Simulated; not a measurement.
# Calculated records

**Lattice dynamics of Li2BeSi2 (built on the sites of a database entry of SrSi2Ag2)**

Symmetry: I4/mmm, No. 139, tetragonal system. The conventional cell has a = 3.438 Å, b = 3.438 Å, c = 11.786 Å, α = 90.00°, β = 90.00°, γ = 90.00°. Be has 8 Si at 2.67 Å nearest. Nearest to Si lie 1 Si at 2.19 Å and 4 Li at 2.53 Å and 4 Be at 2.67 Å. Nearest to Li lie 4 Li at 2.43 Å and 4 Si at 2.53 Å. Farther neighbours are not listed.

```
method                                                  : DFT PBEsol, scalar-relativistic, plane waves, PAW
program                                                 : unnamed code
settings of one run                                     : cutoff 420 eV, 16×16×16 k-mesh, 2×2×2 q-mesh, Methfessel-Paxton occupations, smearing width 0.2 eV
cost                                                    : 5 runs, 6.4 min in all on 8 threads of Arm Neoverse V2, shared host (the runs of this entry)
notes                                                   : The structure was built from a prototype and need not be the compound’s stable phase. The program’s warnings: eigensolver not converged, phonon interpolation lacks quadrupole term and vibrations at or below zero. With no gap, or one that is small against the smearing, the frequencies hang on the k mesh and the smearing, most of all near Kohn anomalies. A phonon run warned that its eigensolver left some bands unconverged in a pass. The starting cell was built on a prototype and not taken from a measurement, so the phase need not exist. The q mesh stands for a supercell only 6.9 Å across, so branches between the solved wavevectors are rough. [rest of the remark cut]
space group after relaxation (within 0.01 Å)            : I4/mmm
volume per atom                                         : 13.9 Å³
electronic character                                    : no gap on this mesh
highest optical mode at the zone centre (no LO-TO term) : 562 cm⁻¹
lowest optical zone-centre mode                         : 98.2 cm⁻¹
lowest mode on the q mesh (acoustic modes at Γ apart)   : -144 cm⁻¹
highest frequency on the path or at a solved wavevector : 599 cm⁻¹
imaginary modes on the 2×2×2 q mesh                     : yes
```

Modes are clearly imaginary (beyond 10i cm⁻¹) at 3 of the 4 irreducible wavevectors, most at q = (0, 0, -0.5) (143.7i cm⁻¹), so this structure is not a minimum of the energy. The optical modes at Γ span 98 to 562 cm⁻¹.

[Logs are printed without paths, hosts, clocks, repeated set-up lines and the standing remarks that a program may print on its own settings, such as how far it seeks lower states.]

[Hosts, paths, dates, database ids (printed as entryN), source tags and the programs' standing remarks are cut or masked in the printed files.]
